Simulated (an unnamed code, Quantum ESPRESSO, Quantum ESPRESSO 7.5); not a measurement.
# honeycomb BP, 1 layer: biaxial strain by an ASE script

Aim: band edges, gap and stiffness of honeycomb BP, 1 layer under biaxial strain.

Main program and level: Quantum ESPRESSO 7.5; plane-wave DFT, PBE, GBRV ultrasoft pseudopotentials (geometry by the unnamed code with PAW datasets; geometry under PBE).

### Step 1. Set-up

The cell holds 2 atoms: 1 P and 1 B. Cell: a = 3.210 Å, b = 3.210 Å, c = 15.000 Å, α = 90.0°, β = 90.0°, γ = 120.0°. It derives from BP. Vacuum lies along c.

As a file:

```cif
data_structure
_symmetry_space_group_name_H-M 'P 1'
_symmetry_Int_Tables_number 1
_cell_length_a 3.2100
_cell_length_b 3.2100
_cell_length_c 15.0000
_cell_angle_alpha 90.000
_cell_angle_beta 90.000
_cell_angle_gamma 120.000
_cell_volume 133.85
loop_
_atom_site_label
_atom_site_type_symbol
_atom_site_fract_x
_atom_site_fract_y
_atom_site_fract_z
_atom_site_occupancy
P1 P 0.66667 0.33333 0.50000 1
B2 B 0.33333 0.66667 0.50000 1
```

This sheet is a model structure: its symmetry is held, and its stability is not tested here.

### Step 2. Relaxation with the unnamed code

A relaxation in the unnamed code fixes the structure of this slab for the runs on it.

File input.yaml:

```yaml
crystal:
  lattice:
    - [3.21, 0.0, 0.0]
    - [-1.605, 2.7799415461, 0.0]
    - [0.0, 0.0, 15.0]
  atoms:
    - { symbol: P, position: [0.6666666667, 0.3333333333, 0.5] }
    - { symbol: B, position: [0.3333333333, 0.6666666667, 0.5] }
kpoints:
  mp_grid: { grid: [12, 12, 1] }
hamiltonian:
  xc: pbe
scf:
  occupations: { method: fermi_dirac, width: 0.05 }
  convergence: { dr2_threshold: 1.0e-08 }
efield:
  axis: 3
  dipole_correction: true
  ramp_position: 0.97
  ramp_width: 0.04
relax:
  f_tol: 0.01
  cell: { fix: [c, alpha, beta] }
output:
  write_potential: true
  write_density: true
  volumetric_format: npy
```

Launch:

```bash
> dft run input.yaml --threads 2 --pin off --max-ram 4096MiB --backend cpu --events-out ev --progress --plain --runs-dir out
```

Numbers of over 12 decimals in the logs are rounded to 6 here.

Log:

```text
Warning: relax.cell: scf.convergence.dr2_threshold = 1e-8 eV is looser than the 2e-10 eV advised for a relaxation that steers and ends on the stress (1e-10 eV for each atom of the cell: 2). What an SCF threshold leaves in a stress goes as its square root, and in the free energy as the threshold itself, and one threshold admits the most on a small cell: [figures from the program's tests cut] Set scf.convergence.dr2_threshold to 2e-10 eV or tighter. The threshold is an SCF's pass mark: one that does not reach it within its budget of iterations ends unconverged, or closes short of it on a stop that the run arms, and scf.convergence.dr2_threshold's page says what that costs each kind of run
Engine: dft, aarch64-unknown-linux-gnu
Pseudopotentials: kind: paw
Pseudopotential: P, paw, valence charge 5, recommended cutoff 420 eV (normal), P.paw
Pseudopotential: B, paw, valence charge 3, recommended cutoff 420 eV (normal), B.paw
Functional definition: PBE
  parameter kappa = 0.804
  parameter beta = 0.066725
  exchange = pbe_x(kappa = kappa, mu = beta*pi^2/3)
  correlation = pbe_c(beta = beta)
Crystal: 2 atoms, lattice volume = 133.854 Å³
Basis set: ecut = 420 eV, 2655 PW (Γ), exchange–correlation on 48×48×216 points (8 copies of the dense FFT grid, shifted against one another)
Bands: 8, of which v1, the nominal top of the filled ones, is band 4 counted from 1 (3 counted from 0)
Symmetry: 6 space group operations
k-points: 19 of 144 (time reversal used)
Non-local potential: P, projectors of the file, l = 0: 2, l = 1: 2, l = 2: 2
Non-local potential: B, projectors of the file, l = 0: 2, l = 1: 2, l = 2: 1
PAW form: soft (Blöchl's): semilocal exchange-correlation on the pseudo side does not see the compensation charge
PAW one-centre angular grid: P, 110 points (default); XC on 64 Gauss nodes
PAW one-centre angular grid: B, 110 points (default); XC on 64 Gauss nodes
Initial density: superposition of atomic densities (neutral atoms: chi_scale 0, normalization atom), corrected by the library's trained network
Initial wavefunctions: pseudopotential atomic-orbital guess
Functional: x = pbe(κ = 0.804, μ = 0.219515), c = pbe(β = 0.066725)
SCF iter   1: F=—  HF=-911.681593 eV  |F-HF|=—  |Δ(HF+E_count)|=         —  Δρ=1.09e-3  dr2=1.74e-3  ethr=1.77e-3  p=-0.001 e·Å  D=-1.43e-3 V/Å  ΔV_dip=0.02 eV  dr2_dipole=1.71e-6  V_vac-E_F(+/−)=4.64/4.61 eV  ⟨swp⟩=6.8  Hψ=1529  notcnv=0
efield: sawtooth ramp at fractional position 0.9700 (set: `efield.ramp_position`, or a place that a band, a saddle search or an elastic batch's reference lends), width 0.0400; the density the first Hamiltonian is built on has a dipole p = -0.001 e·Å; the dipole correction subtracts the counter field D = -1.43e-3 V/Å, which shifts the + side's vacuum level by +0.02 eV against the − side's; the planar-averaged density in the ramp window peaks in size at 1.2e-4 e/Å³
preconditioner: auto → none  [insulator: Δε(μ)=0.860 eV  Ē_g=11.238 eV  σ=0.050 eV  W_gap=1.00  n_scr=8 (ndim 8)  ℏωp=9.1 eV  f_vac=0.684  D(μ)=0.00/eV (n_scr^D=0)  ε∞_Penn≈1.7]
SCF iter   2: F=—  HF=-911.683233 eV  |F-HF|=—  |Δ(HF+E_count)|=   1.64e-3  Δρ=4.07e-4  dr2=1.98e-4  ethr=2.18e-5  p=-0.000 e·Å  D=-3.55e-4 V/Å  ΔV_dip=0.01 eV  dr2_dipole=1.75e-8  V_vac-E_F(+/−)=4.65/4.64 eV  ⟨swp⟩=2.5  Hψ=465  notcnv=0
SCF iter   3: F=—  HF=-911.683555 eV  |F-HF|=—  |Δ(HF+E_count)|=   3.22e-4  Δρ=1.75e-4  dr2=3.33e-5  ethr=2.47e-6  p=-0.000 e·Å  D=-5.09e-4 V/Å  ΔV_dip=0.01 eV  dr2_dipole=7.90e-7  V_vac-E_F(+/−)=4.66/4.65 eV  ⟨swp⟩=2.7  Hψ=276  notcnv=0
SCF iter   4: F=—  HF=-911.683638 eV  |F-HF|=—  |Δ(HF+E_count)|=   8.29e-5  Δρ=4.58e-5  dr2=1.32e-5  ethr=4.16e-7  p=0.000 e·Å  D=6.54e-4 V/Å  ΔV_dip=-0.01 eV  dr2_dipole=2.58e-6  V_vac-E_F(+/−)=4.66/4.67 eV  ⟨swp⟩=2.3  Hψ=282  notcnv=0
SCF iter   5: F=—  HF=-911.683635 eV  |F-HF|=—  |Δ(HF+E_count)|=   2.47e-6  Δρ=1.97e-5  dr2=8.13e-7  ethr=1.64e-7  p=-0.000 e·Å  D=-9.37e-5 V/Å  ΔV_dip=0.00 eV  dr2_dipole=5.52e-8  V_vac-E_F(+/−)=4.67/4.67 eV  ⟨swp⟩=2.0  Hψ=189  notcnv=0
SCF iter   6: F=—  HF=-911.683639 eV  |F-HF|=—  |Δ(HF+E_count)|=   3.36e-6  Δρ=8.05e-6  dr2=1.08e-7  ethr=1.02e-8  p=0.000 e·Å  D=2.26e-6 V/Å  ΔV_dip=-0.00 eV  dr2_dipole=1.23e-11  V_vac-E_F(+/−)=4.67/4.67 eV  ⟨swp⟩=2.5  Hψ=241  notcnv=0
SCF iter   7: F=-911.683639 eV  HF=-911.683639 eV  |F-HF|=5.20e-8  |Δ(HF+E_count)|=   1.61e-9  Δρ=1.71e-6  dr2=2.94e-9  ethr=1.25e-10  p=0.000 e·Å  D=1.73e-6 V/Å  ΔV_dip=-0.00 eV  dr2_dipole=1.45e-12  V_vac-E_F(+/−)=4.67/4.67 eV  ⟨swp⟩=8.3  Hψ=982  notcnv=0
SCF 1 converged in 7 iterations: F = -911.683639 eV  dr2 = 2.94e-9
  greatest PAW one-centre occupation: 0.776 electrons in one spin orbital (limit 2), on the P atom at site 0 (counted from 0), in its partial waves of l = 0
relax step   1: F+E_penalty+E_count = -911.68363881 eV  Δ(F+E_penalty+E_count) = +0.000e0 eV  max|allowed force component| = 8.266e-7 eV/Å  Δτ_max = 0.0000 Å  P = +0.103 GPa  Ω = 133.854 Å³  fix = [c, alpha, beta]  reactions: c -0.000 GPa  (7 SCF iters, accepted)
Crystal: 2 atoms, lattice volume = 134.017 Å³
Initial density: handed on by an earlier stage of this run
Initial wavefunctions: those handed on with the density
iter 1 solved again at ethr=4.43e-7 eV; its pass at ethr=3.10e-3 eV (dr2=3.54e-5 eV) is discarded
SCF iter   1: F=—  HF=-911.683744 eV  |F-HF|=—  |Δ(HF+E_count)|=         —  Δρ=1.34e-4  dr2=3.73e-5  ethr=4.43e-7  p=0.000 e·Å  D=1.73e-6 V/Å  ΔV_dip=-0.00 eV  dr2_dipole=1.51e-12  V_vac-E_F(+/−)=4.67/4.67 eV  ⟨swp⟩=2.4  Hψ=1405  notcnv=0
efield: sawtooth ramp at fractional position 0.9700 (set: `efield.ramp_position`, or a place that a band, a saddle search or an elastic batch's reference lends), width 0.0400; the density the first Hamiltonian is built on has a dipole p = 0.000 e·Å; the dipole correction subtracts the counter field D = 1.73e-6 V/Å, which shifts the + side's vacuum level by -0.00 eV against the − side's; the planar-averaged density in the ramp window peaks in size at 2.0e-7 e/Å³
preconditioner: auto → none  [insulator: Δε(μ)=0.899 eV  Ē_g=11.241 eV  σ=0.050 eV  W_gap=1.00  n_scr=8 (ndim 8)  ℏωp=9.1 eV  f_vac=0.685  D(μ)=0.00/eV (n_scr^D=0)  ε∞_Penn≈1.7]
SCF iter   2: F=—  HF=-911.683735 eV  |F-HF|=—  |Δ(HF+E_count)|=   9.16e-6  Δρ=3.85e-5  dr2=2.42e-6  ethr=4.43e-7  p=0.000 e·Å  D=7.15e-7 V/Å  ΔV_dip=-0.00 eV  dr2_dipole=2.25e-13  V_vac-E_F(+/−)=4.67/4.67 eV  ⟨swp⟩=2.1  Hψ=214  notcnv=0
[...]
efield: sawtooth ramp at fractional position 0.9700 (set: `efield.ramp_position`, or a place that a band, a saddle search or an elastic batch's reference lends), width 0.0400; the density the first Hamiltonian is built on has a dipole p = 0.000 e·Å; the dipole correction subtracts the counter field D = 4.20e-7 V/Å, which shifts the + side's vacuum level by -0.00 eV against the − side's; the planar-averaged density in the ramp window peaks in size at 1.7e-7 e/Å³
preconditioner: auto → none  [insulator: Δε(μ)=0.901 eV  Ē_g=11.235 eV  σ=0.050 eV  W_gap=1.00  n_scr=8 (ndim 8)  ℏωp=9.1 eV  f_vac=0.685  D(μ)=0.00/eV (n_scr^D=0)  ε∞_Penn≈1.7]
SCF iter   2: F=—  HF=-911.683754 eV  |F-HF|=—  |Δ(HF+E_count)|=   1.01e-5  Δρ=4.04e-5  dr2=2.67e-6  ethr=4.83e-7  p=-0.000 e·Å  D=-2.84e-7 V/Å  ΔV_dip=0.00 eV  dr2_dipole=5.68e-13  V_vac-E_F(+/−)=4.67/4.67 eV  ⟨swp⟩=2.1  Hψ=210  notcnv=0
SCF iter   3: F=—  HF=-911.683752 eV  |F-HF|=—  |Δ(HF+E_count)|=   1.85e-6  Δρ=1.24e-5  dr2=1.71e-7  ethr=3.33e-8  p=0.000 e·Å  D=2.75e-7 V/Å  ΔV_dip=-0.00 eV  dr2_dipole=6.11e-13  V_vac-E_F(+/−)=4.67/4.67 eV  ⟨swp⟩=2.3  Hψ=224  notcnv=0
SCF iter   4: F=—  HF=-911.683752 eV  |F-HF|=—  |Δ(HF+E_count)|=   2.46e-8  Δρ=4.40e-6  dr2=1.73e-8  ethr=2.14e-9  p=-0.000 e·Å  D=-5.66e-7 V/Å  ΔV_dip=0.00 eV  dr2_dipole=1.73e-12  V_vac-E_F(+/−)=4.68/4.68 eV  ⟨swp⟩=2.6  Hψ=227  notcnv=0
SCF iter   5: F=-911.683752 eV  HF=-911.683752 eV  |F-HF|=3.45e-10  |Δ(HF+E_count)|=   1.01e-9  Δρ=7.24e-7  dr2=7.71e-10  ethr=1.25e-10  p=0.000 e·Å  D=2.45e-6 V/Å  ΔV_dip=-0.00 eV  dr2_dipole=3.51e-11  V_vac-E_F(+/−)=4.68/4.68 eV  ⟨swp⟩=9.1  Hψ=806  notcnv=0
SCF 3 converged in 5 iterations: F = -911.683752 eV  dr2 = 7.71e-10
relax step   3: F+E_penalty+E_count = -911.68375172 eV  Δ(F+E_penalty+E_count) = -1.736e-5 eV  max|allowed force component| = 2.029e-6 eV/Å  Δτ_max = 0.0000 Å  P = -0.000 GPa  Ω = 134.187 Å³  energy of the carried Pulay correction = -4.810e-5 eV  fix = [c, alpha, beta]  reactions: c -0.001 GPa  (5 SCF iters, accepted)
Initial wavefunctions: pseudopotential atomic-orbital guess (no wavefunctions were taken with the density)
iter 1 solved again at ethr=1.42e-6 eV; its pass at ethr=3.10e-3 eV (dr2=1.13e-4 eV) is discarded
SCF iter   1: F=—  HF=-911.683808 eV  |F-HF|=—  |Δ(HF+E_count)|=         —  Δρ=3.40e-6  dr2=2.59e-9  ethr=1.42e-6  p=0.000 e·Å  D=2.45e-6 V/Å  ΔV_dip=-0.00 eV  dr2_dipole=2.70e-11  V_vac-E_F(+/−)=4.68/4.68 eV  ⟨swp⟩=3.5  Hψ=2050  notcnv=0
efield: sawtooth ramp at fractional position 0.9700 (set: `efield.ramp_position`, or a place that a band, a saddle search or an elastic batch's reference lends), width 0.0400; the density the first Hamiltonian is built on has a dipole p = 0.000 e·Å; the dipole correction subtracts the counter field D = 2.45e-6 V/Å, which shifts the + side's vacuum level by -0.00 eV against the − side's; the planar-averaged density in the ramp window peaks in size at 1.6e-7 e/Å³
eigensolver tolerance schedule: the retry pair's looser diagonalisation over-reported the residual by 43748.06 of it (diagonalisation noise at an unbounded share of the residual, at the tolerance the schedule requests for it); recorded, not acted on — ethr = c·dr2/N_el stays at c = 1.0e-1
preconditioner: auto → none  [insulator: Δε(μ)=0.897 eV  Ē_g=11.239 eV  σ=0.050 eV  W_gap=1.00  n_scr=8 (ndim 8)  ℏωp=9.1 eV  f_vac=0.685  D(μ)=0.00/eV (n_scr^D=0)  ε∞_Penn≈1.7]
SCF iter   2: F=—  HF=-911.683813 eV  |F-HF|=—  |Δ(HF+E_count)|=   4.43e-6  Δρ=1.92e-6  dr2=1.66e-9  ethr=3.24e-11  p=-0.000 e·Å  D=-1.82e-6 V/Å  ΔV_dip=0.00 eV  dr2_dipole=9.82e-12  V_vac-E_F(+/−)=4.68/4.68 eV  ⟨swp⟩=14.7  Hψ=1388  notcnv=0
SCF iter   3: F=-911.683813 eV  HF=-911.683813 eV  |F-HF|=1.39e-7  |Δ(HF+E_count)|=   1.28e-7  Δρ=1.11e-6  dr2=2.56e-10  ethr=2.08e-11  p=0.000 e·Å  D=2.18e-7 V/Å  ΔV_dip=-0.00 eV  dr2_dipole=1.63e-12  V_vac-E_F(+/−)=4.68/4.68 eV  ⟨swp⟩=6.7  Hψ=938  notcnv=0
SCF 4 converged in 3 iterations: F = -911.683813 eV  dr2 = 2.56e-10
relax step   4: F+E_penalty+E_count = -911.68381284 eV  Δ(F+E_penalty+E_count) = -6.112e-5 eV  max|allowed force component| = 5.090e-7 eV/Å  Δτ_max = 0.0000 Å  P = +0.001 GPa  Ω = 134.187 Å³  fix = [c, alpha, beta]  reactions: c -0.000 GPa  stress off target by 9.37e-4 GPa on what of the cell is left free  SCF on the basis re-selected at this cell (its energy is not comparable with the rows above)  (3 SCF iters)
basis re-selected at this cell: Δ(F+E_penalty+E_count) = -6.112e-5 eV, ΔP = +0.001 GPa vs the last step (what re-selecting the basis moved, of the pressure what is left beyond the Pulay correction that the steps carried, after the strain that the cell walked since its last selection, with what the two solves' SCF thresholds leave and, on support functions, any second-order correction that the steps lacked; it is no m [...]
WARN: The output density's exchange-correlation potential varies sharply where the density is thin. Do not read a vacuum level from v_tot or v_xc, or from such a field of the output density. On a cell that repeats whose density bears no net charge and no dipole along the vacuum's axis use v_es (v_loc + v_h of the components); under efield.dipole_correction with no amplitude use v_es + v_field, which holds any externa [...]
SCF converged after 3 iterations
Free energy (F): -911.683813 eV
Harris-Foulkes:  -911.683813 eV  (|F-HF|=1.39e-7)
Internal energy: -911.683809 eV  (E = F + TS)
E sigma→0 (E₀):  -911.683811 eV
Entropy (-TS):   -0.000004 eV (-0.002 meV/atom)
Fermi energy:    -2.213955 eV
Dipole field:    D = -0.000002 V/Å  (p = -0.000001 e·Å, saw-weighted, corrected)
Work function:   Φ+ = 4.6752 eV   Φ− = 4.6752 eV
Levels:          The Fermi level and band energies are counted from a zero that moves with the ramp; work functions are not
--- Per-component energies (eV) ---
  E_band       = -69.412819
  E_kinetic    = 118.412817
  E_local      = -1313.436848  (includes V_loc(G=0)·N_el)
  E_nonlocal   = 45.928922
  E_hartree    = 593.944331
  E_xc         = -92.986404
  E_vxc        = -97.888623  (∫ρ·V_xc dr)
  E_paw        = -648.085865  (= ΣΔE_a)
  E_vpaw       = -10.317845  (= ΣTr[D̂ρ^β])
  E_aug_tail   = 0.000000  (compensation charges beyond the density's cutoff)
  E_efield     = 0.000000  (sawtooth field / dipole correction)
  E_vefield    = 0.000002  (∫n·V_field dr)
  E_ewald      = 384.539238
  E_smearing   = -0.000004  (= −TS)
  E_closure    = -0.000000  (closes the sum)
  Σ components = -911.683813   (vs F -911.683813, Δ=0.00e0)
--- Forces (eV/Å), atoms counted from 1 ---
  atom   1  P      0.00000000    -0.00000000     0.00000234
  atom   2  B      0.00000000    -0.00000000     0.00000132
  max |Σ_I F_I| component: 3.67e-6 eV/Å
--- Stress (GPa, compression-positive) ---
        0.000937       0.000000       0.000000
        0.000000       0.000937      -0.000000
       -0.000000      -0.000000      -0.000269
  P = ⅓ Tr σ = 0.0005 GPa (0.005 kbar)
--- Band table (eV; the first three rows and the last of 19) ---
  k-point 0: bands = ["-16.3397", "-6.7972", "-4.3242", "-4.3242", "1.0920", "1.9851", "1.9851", "2.3431"]
  k-point 1: bands = ["-16.2344", "-6.6829", "-4.8603", "-4.5278", "1.2092", "1.7972", "2.4128", "2.4741"]
  k-point 2: bands = ["-15.9213", "-6.3424", "-6.1217", "-4.9985", "1.2822", "1.6924", "2.8632", "3.3491"]
  k-point 18: bands = ["-12.9188", "-10.5719", "-8.9207", "-2.6625", "-1.7654", "3.7196", "4.6080", "5.7809"]
--- Relaxed structure (3 steps of the walk, 3 accepted, 1 SCFs on fresh bases) ---
  F+E_penalty+E_count = -911.68381284 eV   max|allowed force component| = 5.090e-7 eV/Å   (the final SCF, on the basis selected at the relaxed cell)
  cell:  # Å, volume = 134.1872 Å³
    - [3.213991, 0, 0]
    - [-1.606995, 2.783398, 0]
    - [0, 0, 15.0]
  atoms:
    - { symbol: P, position: [0.666667, 0.333333, 0.500000] }
    - { symbol: B, position: [0.333333, 0.666667, 0.500000] }
```

Wall time 4.8 s (2 threads of Arm Neoverse V1, shared host); peak memory 0.36 GiB; 9.3 s of CPU time.

Step by step:

```csv
step,energy less that of the first step (eV),largest force component (eV/Å),pressure (GPa),volume (Å³)
1,0.0000,0.0000,0.10,133.85
2,-0.0001,0.0000,0.05,134.02
3,-0.0001,0.0000,0.00,134.19
4*,-0.0002,0.0000,0.00,134.19
```

Relaxation steps marked * repeat the geometry before them on a plane-wave basis chosen anew for their cell, so energy and pressure can jump there.

```csv
cell as run,before,after,change
a (Å),3.210,3.214,+0.1 %
b (Å),3.210,3.214,+0.1 %
```

The relaxed structure:

```
P B
1.0
     3.21399    0.00000    0.00000
    -1.60700    2.78340    0.00000
     0.00000    0.00000   15.00000
P B
1 1
Cartesian
  1.6070 0.9278 7.5000
  0.0000 1.8556 7.5000
```

This step gave:

| Property | Result |
| --- | --- |
| free energy | -911.6838 eV |
| Fermi energy | -2.214 eV |
| gap by band count | 0.8971 eV |
| symmetry operations | 6 |
| dipole along the normal | -1.39e-6 e·Å |
| vacuum level at the upper face over a Fermi level inside the gap | 4.675 eV |
| vacuum level at the lower face over a Fermi level inside the gap | 4.675 eV |

(Continued in part 2 of 2.)

[Logs are printed without paths, hosts, clocks, repeated set-up lines and the standing remarks that a program may print on its own settings, such as how far it seeks lower states.]

[Hosts, paths, dates, database ids (printed as entryN), source tags and the programs' standing remarks are cut or masked in the printed files.]

[Maps of the electrostatic potential energy from the unnamed code leave out the sawtooth potential of an applied field or a dipole correction, so their vacuum need not be flat; planar profiles and work functions include it.]
